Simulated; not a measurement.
# Gap series from V(110) / 4.0 Å vacuum / V(110)

Aim: how fast does the conductance fall with the vacuum gap, starting from V(110) / 4.0 Å vacuum / V(110)?

Method: plane-wave DFT, PBE, PAW files; density and current solved under bias between two reservoirs (Landauer), atoms on ideal sites; PAW set soft_1.

## 1. The starting structure

The cell holds 24 atoms: 24 V. Cell: a = 2.621 Å, b = 2.621 Å, c = 65.074 Å, α = 90.0°, β = 90.0°, γ = 109.5°. It derives from V. Regions: left lead, 12 atoms (12 V); right lead, 12 atoms (12 V). Vacuum lies along c.

## 2. Gap of 4.0 Å

The density is solved on a 8×8 mesh with one point along the slab's normal, since vacuum closes the cell; the transmission takes a finer 22×22 mesh, because tunnelling weighs small parts of the zone. The current is taken at 300 K, and the energy step of 0.036 eV resolves that Fermi function; the density is filled with the wider smearing of 0.1 eV, which the coarser mesh needs. The outer part of each lead acts as a reservoir.

The input, input.yaml:

```yaml
crystal:
  lattice:
    - [1.513, -2.1397051199, 0.0]
    - [1.513, 2.1397051199, 0.0]
    - [0.0, 0.0, 65.0735126372]
  atoms:
    - { symbol: V, position: [0.0, 0.0, 0.1075706492] }
    - { symbol: V, position: [0.5, 0.5, 0.1404520019] }
    - { symbol: V, position: [0.0, 0.0, 0.1733333546] }
    - { symbol: V, position: [0.5, 0.5, 0.2062147073] }
    - { symbol: V, position: [0.0, 0.0, 0.23909606] }
    - { symbol: V, position: [0.5, 0.5, 0.2719774127] }
    - { symbol: V, position: [0.0, 0.0, 0.3048587653] }
    - { symbol: V, position: [0.5, 0.5, 0.337740118] }
    - { symbol: V, position: [0.0, 0.0, 0.3706214707] }
    - { symbol: V, position: [0.5, 0.5, 0.4035028234] }
    - { symbol: V, position: [0.0, 0.0, 0.4363841761] }
    - { symbol: V, position: [0.5, 0.5, 0.4692655288] }
    - { symbol: V, position: [0.5, 0.5, 0.5307344712] }
    - { symbol: V, position: [0.0, 0.0, 0.5636158239] }
    - { symbol: V, position: [0.5, 0.5, 0.5964971766] }
    - { symbol: V, position: [0.0, 0.0, 0.6293785293] }
    - { symbol: V, position: [0.5, 0.5, 0.662259882] }
    - { symbol: V, position: [0.0, 0.0, 0.6951412347] }
    - { symbol: V, position: [0.5, 0.5, 0.7280225873] }
    - { symbol: V, position: [0.0, 0.0, 0.76090394] }
    - { symbol: V, position: [0.5, 0.5, 0.7937852927] }
    - { symbol: V, position: [0.0, 0.0, 0.8266666454] }
    - { symbol: V, position: [0.5, 0.5, 0.8595479981] }
    - { symbol: V, position: [0.0, 0.0, 0.8924293508] }
kpoints:
  mp_grid: { grid: [8, 8, 1] }
hamiltonian:
  xc: pbe
  pseudopotentials: { kind: paw, paw: { folder: soft_1 } }
scf:
  occupations: { method: fermi_dirac, width: 0.1 }
  max_iter: 80
output:
  current_voltage:
    leads: [[5, 7], [17, 19]]
    bias: [0.4, 0.8]
    kmesh: [22, 22]
    de: 0.036
    electrode_ends: [11, 12]
  write_potential: true
  write_density: true
  volumetric_format: npy
  elf: true
```

Run with:

```sh
dft run input.yaml --threads 4 --pin off --max-ram 15360MiB --backend cpu --events-out ev --progress --plain --runs-dir out
```

Numbers of over 12 decimals in the logs are rounded to 6 here.

The log of the run:

```text
Engine: dft, aarch64-unknown-linux-gnu
Pseudopotentials: kind: paw
Pseudopotential: V, paw, valence charge 13, recommended cutoff 420 eV (normal), soft_1/V.paw
Functional definition: PBE
  parameter kappa = 0.804
  parameter beta = 0.066725
  exchange = pbe_x(kappa = kappa, mu = beta*pi^2/3)
  correlation = pbe_c(beta = beta)
Crystal: 24 atoms, lattice volume = 421.335 Å³
Basis set: ecut = 420 eV, 8247 PW (Γ)
Bands: 188, of which v1, the nominal top of the filled ones, is band 156 counted from 1 (155 counted from 0)
Symmetry: 8 space group operations
Space group: Cmmm (ITA 65), of the structure as read, at distance tolerance 7.5e-5 Å
k-points: 21 of 64
Non-local potential: V, projectors of the file, l = 0: 3, l = 1: 2, l = 2: 3, l = 3: 1
PAW form: soft (Blöchl's): semilocal exchange-correlation on the pseudo side does not see the compensation charge
PAW one-centre angular grid: V, 590 points (default); XC on 64 Gauss nodes
Initial density: superposition of atomic densities (neutral atoms: chi_scale 0, normalization atom)
Initial wavefunctions: pseudopotential atomic-orbital guess
Functional: x = pbe(κ = 0.804, μ = 0.219515), c = pbe(β = 0.066725)
SCF iter   1: F=—  HF=-69910.476034 eV  |F-HF|=—  |Δ(HF+E_count)|=         —  Δρ=1.05e-1  dr2=1.14e3  ethr=3.10e-3  ⟨swp⟩=8.6  Hψ=16644  notcnv=0
preconditioner: auto → LDOS  [metal: Δε(μ)=0.021 eV  Ē_g=3.404 eV  σ=0.100 eV  W_gap=0.05  n_scr=96 (ndim 8)  ℏωp=19.8 eV  f_vac=0.162  D(μ)=26.41/eV (n_scr^D=318)  β→1.0]
SCF iter   2: F=—  HF=-69933.216864 eV  |F-HF|=—  |Δ(HF+E_count)|=    2.27e1  Δρ=1.38e-1  dr2=4.82e3  ethr=3.10e-3  ⟨swp⟩=15.9  Hψ=41244  notcnv=0  defer=12  recentre
SCF iter   3: F=—  HF=-69896.746140 eV  |F-HF|=—  |Δ(HF+E_count)|=    3.65e1  Δρ=4.88e-2  dr2=2.54e2  ethr=3.10e-3  ⟨swp⟩=15.0  Hψ=23974  notcnv=0  defer=30
SCF iter   4: F=—  HF=-69895.869921 eV  |F-HF|=—  |Δ(HF+E_count)|=   8.76e-1  Δρ=1.44e-2  dr2=2.97e0  ethr=3.10e-3  ⟨swp⟩=10.2  Hψ=11790  notcnv=0  defer=44
SCF iter   5: F=—  HF=-69895.157056 eV  |F-HF|=—  |Δ(HF+E_count)|=   7.13e-1  Δρ=5.98e-3  dr2=1.90e0  ethr=9.51e-4  ⟨swp⟩=5.6  Hψ=7033  notcnv=0  defer=43
SCF iter   6: F=—  HF=-69894.955391 eV  |F-HF|=—  |Δ(HF+E_count)|=   2.02e-1  Δρ=1.26e-2  dr2=1.05e1  ethr=6.10e-4  ⟨swp⟩=5.0  Hψ=6633  notcnv=0  defer=17  recentre
SCF iter   7: F=—  HF=-69894.874353 eV  |F-HF|=—  |Δ(HF+E_count)|=   8.10e-2  Δρ=6.91e-3  dr2=4.20e0  ethr=6.10e-4  ⟨swp⟩=3.9  Hψ=5835  notcnv=0  defer=7
SCF iter   8: F=—  HF=-69894.973990 eV  |F-HF|=—  |Δ(HF+E_count)|=   9.96e-2  Δρ=5.49e-3  dr2=1.13e1  ethr=6.10e-4  ⟨swp⟩=3.0  Hψ=5647  notcnv=0  defer=1  recentre
SCF iter   9: F=—  HF=-69895.161955 eV  |F-HF|=—  |Δ(HF+E_count)|=   1.88e-1  Δρ=6.44e-3  dr2=2.80e0  ethr=6.10e-4  ⟨swp⟩=3.3  Hψ=6305  notcnv=0
SCF iter  10: F=—  HF=-69894.873871 eV  |F-HF|=—  |Δ(HF+E_count)|=   2.88e-1  Δρ=6.00e-3  dr2=7.32e0  ethr=6.10e-4  ⟨swp⟩=2.5  Hψ=5584  notcnv=0  recentre
SCF iter  11: F=—  HF=-69894.897108 eV  |F-HF|=—  |Δ(HF+E_count)|=   2.32e-2  Δρ=3.96e-3  dr2=3.28e-1  ethr=6.10e-4  ⟨swp⟩=2.3  Hψ=4861  notcnv=0
SCF iter  12: F=—  HF=-69894.852373 eV  |F-HF|=—  |Δ(HF+E_count)|=   4.47e-2  Δρ=1.56e-3  dr2=3.99e-1  ethr=1.05e-4  ⟨swp⟩=2.8  Hψ=5894  notcnv=0  defer=4
SCF iter  13: F=—  HF=-69894.851411 eV  |F-HF|=—  |Δ(HF+E_count)|=   9.62e-4  Δρ=5.09e-4  dr2=7.85e-3  ethr=1.05e-4  ⟨swp⟩=1.8  Hψ=4171  notcnv=0  defer=1
SCF iter  14: F=—  HF=-69894.851077 eV  |F-HF|=—  |Δ(HF+E_count)|=   3.34e-4  Δρ=2.00e-4  dr2=5.14e-4  ethr=2.52e-6  ⟨swp⟩=2.4  Hψ=5575  notcnv=0
SCF iter  15: F=—  HF=-69894.851271 eV  |F-HF|=—  |Δ(HF+E_count)|=   1.94e-4  Δρ=8.34e-5  dr2=2.68e-4  ethr=1.65e-7  ⟨swp⟩=2.5  Hψ=5946  notcnv=0
SCF iter  16: F=—  HF=-69894.851323 eV  |F-HF|=—  |Δ(HF+E_count)|=   5.17e-5  Δρ=3.38e-5  dr2=2.64e-5  ethr=8.59e-8  ⟨swp⟩=2.0  Hψ=4626  notcnv=0
SCF iter  17: F=—  HF=-69894.851553 eV  |F-HF|=—  |Δ(HF+E_count)|=   2.31e-4  Δρ=1.02e-5  dr2=2.13e-6  ethr=8.46e-9  ⟨swp⟩=2.2  Hψ=5709  notcnv=0
SCF iter  18: F=—  HF=-69894.851554 eV  |F-HF|=—  |Δ(HF+E_count)|=   5.42e-7  Δρ=4.63e-6  dr2=7.10e-7  ethr=6.81e-10  ⟨swp⟩=2.6  Hψ=5697  notcnv=0
SCF iter  19: F=-69894.851554 eV  HF=-69894.851554 eV  |F-HF|=1.18e-8  |Δ(HF+E_count)|=   1.14e-8  Δρ=1.39e-6  dr2=2.98e-8  ethr=3.21e-11  ⟨swp⟩=24.3  Hψ=20814  notcnv=0
SCF 1 converged in 19 iterations: F = -69894.851554 eV  dr2 = 2.98e-8
  greatest PAW one-centre occupation: 1.000 electrons in one spin orbital (limit 2), on the V atom at site 22 (counted from 0), in its partial waves of l = 0
bias +0 V, iteration  1: dr2 1.63e-1 eV, mean Fermi level 11.7988 eV
bias +0 V, iteration  2: dr2 8.94e-4 eV, mean Fermi level 11.8001 eV
bias +0 V, iteration  3: dr2 6.20e-4 eV, mean Fermi level 11.7984 eV
bias +0 V, iteration  4: dr2 2.91e-5 eV, mean Fermi level 11.7994 eV
bias +0 V, iteration  5: dr2 1.14e-5 eV, mean Fermi level 11.7995 eV
bias +0 V, iteration  6: dr2 2.65e-6 eV, mean Fermi level 11.7996 eV
bias +0 V, iteration  7: dr2 6.12e-8 eV, mean Fermi level 11.7997 eV
bias +0.4 V, iteration  1: dr2 1.28e3 eV, mean Fermi level 11.8203 eV
bias +0.4 V, iteration  2: dr2 2.30e2 eV, mean Fermi level 11.8022 eV
bias +0.4 V, iteration  3: dr2 6.92e0 eV, mean Fermi level 11.7964 eV
bias +0.4 V, iteration  4: dr2 7.06e-2 eV, mean Fermi level 11.7954 eV
bias +0.4 V, iteration  5: dr2 7.52e-3 eV, mean Fermi level 11.7957 eV
bias +0.4 V, iteration  6: dr2 1.41e-3 eV, mean Fermi level 11.7955 eV
bias +0.4 V, iteration  7: dr2 9.29e-4 eV, mean Fermi level 11.7956 eV
bias +0.4 V, iteration  8: dr2 4.71e-5 eV, mean Fermi level 11.7955 eV
bias +0.4 V, iteration  9: dr2 8.93e-7 eV, mean Fermi level 11.7955 eV
bias +0.4 V, iteration 10: dr2 6.43e-7 eV, mean Fermi level 11.7955 eV
bias +0.4 V, iteration 11: dr2 1.73e-7 eV, mean Fermi level 11.7955 eV
bias +0.4 V, iteration 12: dr2 5.04e-9 eV, mean Fermi level 11.7955 eV
bias +0.8 V, iteration  1: dr2 6.79e0 eV, mean Fermi level 11.7903 eV
bias +0.8 V, iteration  2: dr2 6.63e-1 eV, mean Fermi level 11.7881 eV
bias +0.8 V, iteration  3: dr2 5.57e-2 eV, mean Fermi level 11.7882 eV
bias +0.8 V, iteration  4: dr2 1.31e-2 eV, mean Fermi level 11.7880 eV
bias +0.8 V, iteration  5: dr2 3.95e-4 eV, mean Fermi level 11.7880 eV
bias +0.8 V, iteration  6: dr2 6.14e-4 eV, mean Fermi level 11.7880 eV
bias +0.8 V, iteration  7: dr2 8.21e-5 eV, mean Fermi level 11.7880 eV
bias +0.8 V, iteration  8: dr2 1.43e-5 eV, mean Fermi level 11.7880 eV
bias +0.8 V, iteration  9: dr2 8.28e-7 eV, mean Fermi level 11.7880 eV
bias +0.8 V, iteration 10: dr2 3.62e-8 eV, mean Fermi level 11.7880 eV
transmission: 428 of 4256 steps passed
transmission: 852 of 4256 steps passed
[...]
transmission: 4256 of 4256 steps passed
WARN: The output density's exchange-correlation potential varies sharply where the density is thin. Do not read a vacuum level from v_tot or v_xc, or from such a field of the output density. On a cell that repeats whose density bears no net charge and no dipole along the vacuum's axis use v_es (v_loc + v_h of the components); under efield.dipole_correction with no amplitude use v_es + v_field, which holds any externa [...]
SCF converged after 19 iterations
Free energy (F): -69894.851554 eV
Harris-Foulkes:  -69894.851554 eV  (|F-HF|=1.18e-8)
Internal energy: -69893.466423 eV  (E = F + TS)
E sigma→0 (E₀):  -69894.158989 eV
Entropy (-TS):   -1.385130 eV (-57.714 meV/atom)
Fermi energy:    11.795825 eV
--- Per-component energies (eV) ---
  E_band       = -4959.414727
  E_kinetic    = 7071.926378
  E_local      = -452230.942547  (includes V_loc(G=0)·N_el)
  E_nonlocal   = 1954.998138
  E_hartree    = 223403.073713
  E_xc         = -2751.656547
  E_vxc        = -3480.171010  (∫ρ·V_xc dr)
  E_paw        = -27004.193509  (= ΣΔE_a)
  E_vpaw       = -5081.474786  (= ΣTr[D̂ρ^β])
  E_aug_tail   = 0.024374  (compensation charges beyond the density's cutoff)
  E_ewald      = 179663.303576
  E_smearing   = -1.385130  (= −TS)
  E_closure    = 0.000000  (closes the sum)
  Σ components = -69894.851554   (vs F -69894.851554, Δ=0.00e0)
--- Band table (eV; the first three rows and the last of 21) ---
  k-point 0: bands = [... 152 lower, 12.0716, 12.0765, 12.0767, 12.0876, 12.0879, 12.1506, 12.1507, 12.1584, ... 28 higher]
  k-point 1: bands = [... 152 lower, 11.8327, 11.8416, 11.8615, 11.9266, 11.9274, 11.9758, 11.9758, 12.0172, ... 28 higher]
  k-point 2: bands = [... 152 lower, 11.4285, 11.4708, 11.4716, 11.5291, 11.5325, 11.5856, 11.5865, 11.6342, ... 28 higher]
  k-point 20: bands = [... 152 lower, 12.7129, 12.7610, 12.7853, 12.7963, 13.1010, 13.2398, 13.2438, 13.2654, ... 28 higher]
--- Current–voltage curve ---
  leads      : [5, 7] from 7.00 to 30.54 and [17, 19] from 34.54 to 58.07 Å, reservoirs outside 21.98 and 43.10
  electrodes : end at 30.54 and 34.54 Å
  density    : 398 bands, filled at a thermal energy of 1.000e-1 eV; current at 300 K
  bias (V)   current (A)   every other point   every other energy   edges, levels   drop (V)   electrons moved   misfit (meV)   iterations
        +0      0.0000e0            0.0000e0             0.0000e0        0.0000e0     +0.000            0.00e0           29.9   7
      +0.4     8.2001e-6           8.7496e-6            8.2161e-6       9.3912e-8     +0.332           9.58e-4           37.2   12
      +0.8     8.6558e-6           8.5811e-6            8.6557e-6       7.3975e-8     +0.722           2.83e-3           51.6   10
  At 0 V the conductance is 3.0962e-5 S, 4.7819e14 S/m².
```

Run time: 22 min. Hardware: 4 threads of Arm Neoverse V2, shared host; peak memory 7 GiB.

The column dr2 measures how far the density is from self-consistency, as an energy; F and HF (Harris–Foulkes) agree once it is small.

This run has no spin polarisation, although V can carry a moment.

This step gave:

```yaml
free_energy: -69894.8516 eV
energy_at_zero_smearing: -69894.1590 eV
fermi_energy: 11.80 eV
conductance_at_0_v: 4.78e14 S/m²
conductance_at_0_v_per_cell: 0.3996 G₀
current_at_0p4_v: 8.20e-6 A
voltage_drop_at_0p4_v: 0.3316 V
current_at_0p8_v: 8.66e-6 A
voltage_drop_at_0p8_v: 0.7216 V
cell_area: 6.475 Å²
i_v_at_the_lowest_positive_bias_per_cell: 0.2646 G₀
```

Cell area 6.475 Å². The current through one cell, I by bias:

```tsv
bias (V)	current through one cell, I (μA)
0.000	0
0.400	8.20
0.800	8.66
```

Curves for up to five of the biases; the window between the two Fermi levels is ±V/2. Table of transmission per spin, zone mean by energy, zero at the mean Fermi level; read off at these points:

```tsv
energy (eV)	0 V	0.4 V	0.8 V
-0.684	-	-	0.234
-0.648	-	-	0.215
-0.612	-	-	0.216
-0.576	-	-	0.205
-0.540	-	-	0.188
-0.504	-	-	0.200
-0.468	-	0.219	0.182
-0.432	-	0.237	0.174
-0.396	-	0.259	0.182
-0.360	-	0.281	0.196
-0.324	-	0.280	0.196
-0.288	0.373	0.287	0.185
-0.252	0.393	0.307	0.179
-0.216	0.406	0.304	0.181
-0.180	0.417	0.304	0.180
-0.144	0.415	0.304	0.165
-0.108	0.407	0.297	0.155
-0.072	0.407	0.311	0.165
-0.036	0.419	0.311	0.142
0.000	0.404	0.295	0.125
0.036	0.397	0.267	0.136
0.072	0.372	0.241	0.123
0.108	0.334	0.222	0.120
0.144	0.293	0.203	0.0981
0.180	0.279	0.177	0.102
0.216	0.268	0.167	0.0946
0.252	0.234	0.155	0.0967
0.288	0.218	0.135	0.0989
0.324	-	0.117	0.0999
0.360	-	0.109	0.0952
0.396	-	0.111	0.0854
0.432	-	0.121	0.0853
0.468	-	0.137	0.0796
0.504	-	-	0.0883
0.540	-	-	0.0963
0.576	-	-	0.0975
0.612	-	-	0.102
0.648	-	-	0.0957
0.684	-	-	0.0884
```

The open channels of the leads at 0 V, zone mean by energy, zero at the Fermi level:

```tsv
energy (eV)	channels left	channels right
-0.288	1.77	1.77
-0.252	1.99	1.99
-0.216	1.95	1.95
-0.180	1.98	1.98
-0.144	1.91	1.91
-0.108	1.85	1.85
-0.072	1.77	1.77
-0.036	1.69	1.69
0.000	1.69	1.69
0.036	1.64	1.64
0.072	1.58	1.58
0.108	1.44	1.44
0.144	1.39	1.39
0.180	1.37	1.37
0.216	1.27	1.27
0.252	1.20	1.20
0.288	1.17	1.17
```

Hartree potential energy less that at 0 V, planar mean against z:

```tsv
z (Å)	0.4 V (eV)	0.8 V (eV)
0	-0.00567	-0.0134
2	0.0760	0.150
4	0.156	0.310
6	0.200	0.396
8	0.196	0.389
10	0.195	0.388
12	0.194	0.387
14	0.189	0.383
16	0.184	0.377
18	0.172	0.364
20	0.173	0.362
22	0.162	0.345
24	0.171	0.354
26	0.158	0.334
28	0.165	0.338
30	0.134	0.301
32	0.0475	0.171
34	-0.00540	-0.00504
36	-0.139	-0.288
38	-0.152	-0.336
40	-0.169	-0.373
42	-0.165	-0.370
44	-0.165	-0.373
46	-0.179	-0.391
48	-0.187	-0.397
50	-0.197	-0.406
52	-0.202	-0.409
54	-0.204	-0.411
56	-0.204	-0.411
58	-0.204	-0.411
60	-0.199	-0.403
62	-0.131	-0.264
64	-0.0494	-0.101
```

Valence density in the ca plane at fractional y = 0.000, with atoms of V within 0.2 Å of it. It is the smooth field of the valence electrons, not physical close to the nuclei.

Values in units of 1e0 e/Å³, 5 rows by 16 columns, each cell a mean:
```
0.2 0.3 6.6 1.7 0.2 0.3 4.2 4.2 0.3 0.2 1.7 6.6 0.2 0.0 0.0 0.0
0.3 0.3 0.8 0.4 0.3 0.2 0.6 0.6 0.3 0.3 0.4 0.8 0.1 0.0 0.0 0.0
0.3 0.2 0.3 0.3 0.3 0.2 0.3 0.3 0.3 0.3 0.3 0.3 0.1 0.0 0.0 0.0
0.3 0.3 2.0 0.6 0.2 0.2 1.3 1.3 0.2 0.3 0.6 2.0 0.1 0.0 0.0 0.0
0.2 0.4 9.4 2.4 0.2 0.3 6.0 6.0 0.3 0.2 2.4 9.4 0.2 0.0 0.0 0.0
```
Columns run along c (16.0 Å, from fractional 0.72 to 0.97 of the cell), rows up along a (2.6 Å). Atoms in or near the plane, at fractional coordinates: V at (0.76, 0.00), V at (0.83, 0.00), V at (0.89, 0.00).

ELF in the ca plane at fractional y = 0.000, with atoms of V within 0.2 Å of it. It is the smooth field of the valence electrons, not physical close to the nuclei.

Values, 5 rows by 16 columns, each cell a mean:
```
0.38 0.31 0.62 0.35 0.40 0.37 0.48 0.48 0.37 0.42 0.37 0.63 0.11 0.08 0.02 0.00
0.29 0.38 0.27 0.30 0.33 0.38 0.26 0.26 0.39 0.33 0.31 0.28 0.20 0.14 0.02 0.00
0.27 0.45 0.24 0.39 0.32 0.40 0.30 0.31 0.41 0.31 0.39 0.23 0.32 0.18 0.03 0.00
0.31 0.33 0.39 0.28 0.35 0.37 0.31 0.31 0.37 0.35 0.30 0.41 0.14 0.11 0.02 0.00
0.42 0.32 0.67 0.39 0.42 0.38 0.54 0.53 0.37 0.45 0.40 0.68 0.12 0.06 0.02 0.00
```
Columns run along c (16.0 Å, from fractional 0.72 to 0.97 of the cell), rows up along a (2.6 Å). Atoms in or near the plane, at fractional coordinates: V at (0.76, 0.00), V at (0.83, 0.00), V at (0.89, 0.00).

Electrostatic potential energy in the ca plane at fractional y = 0.000, with atoms of V within 0.2 Å of it. With pseudopotentials it is smooth inside the atoms' cores, unlike the true potential.

Values in eV, 5 rows by 16 columns, each cell a mean:
```
 12   8 -26  -8  12  12 -19 -19  12  13  -8 -26   7  16  16  17
 11  12  -3   7  11  12   2   2  12  11   7  -4  12  16  17  17
 10  13   8  12  11  12  10  10  12  11  12   8  14  16  17  17
 11  11 -14   2  12  12  -7  -7  12  12   2 -15  11  16  17  17
 13   6 -27 -11  13  12 -21 -21  12  13 -11 -27   5  16  16  17
```
Columns run along c (16.0 Å, from fractional 0.72 to 0.97 of the cell; values clipped at the 3rd and 97th percentile), rows up along a (2.6 Å). Atoms in or near the plane, at fractional coordinates: V at (0.76, 0.00), V at (0.83, 0.00), V at (0.89, 0.00).

I/V at 0.4 V is 0.2646 G0 per cell. The conductance at 0 V is 1.5 times that: the 0 V transmission averaged over ±0.2 eV is 0.38; the step from there to 0.26 is the change of the transmission under bias.

By hand: at 0.8 V the transmission averages 0.139 per spin between −V/2 and V/2, so I ≈ G0 T V = 7.748×10⁻⁵ S × 0.139 × 0.8 V = 8.6e-6 A, against 8.7e-6 A from the program's sum.

(Continued in part 2 of 2.)

[Logs are printed without paths, hosts, clocks, repeated set-up lines and the standing remarks that a program may print on its own settings, such as how far it seeks lower states.]

[Hosts, paths, dates, database ids (printed as entryN), source tags and the programs' standing remarks are cut or masked in the printed files.]
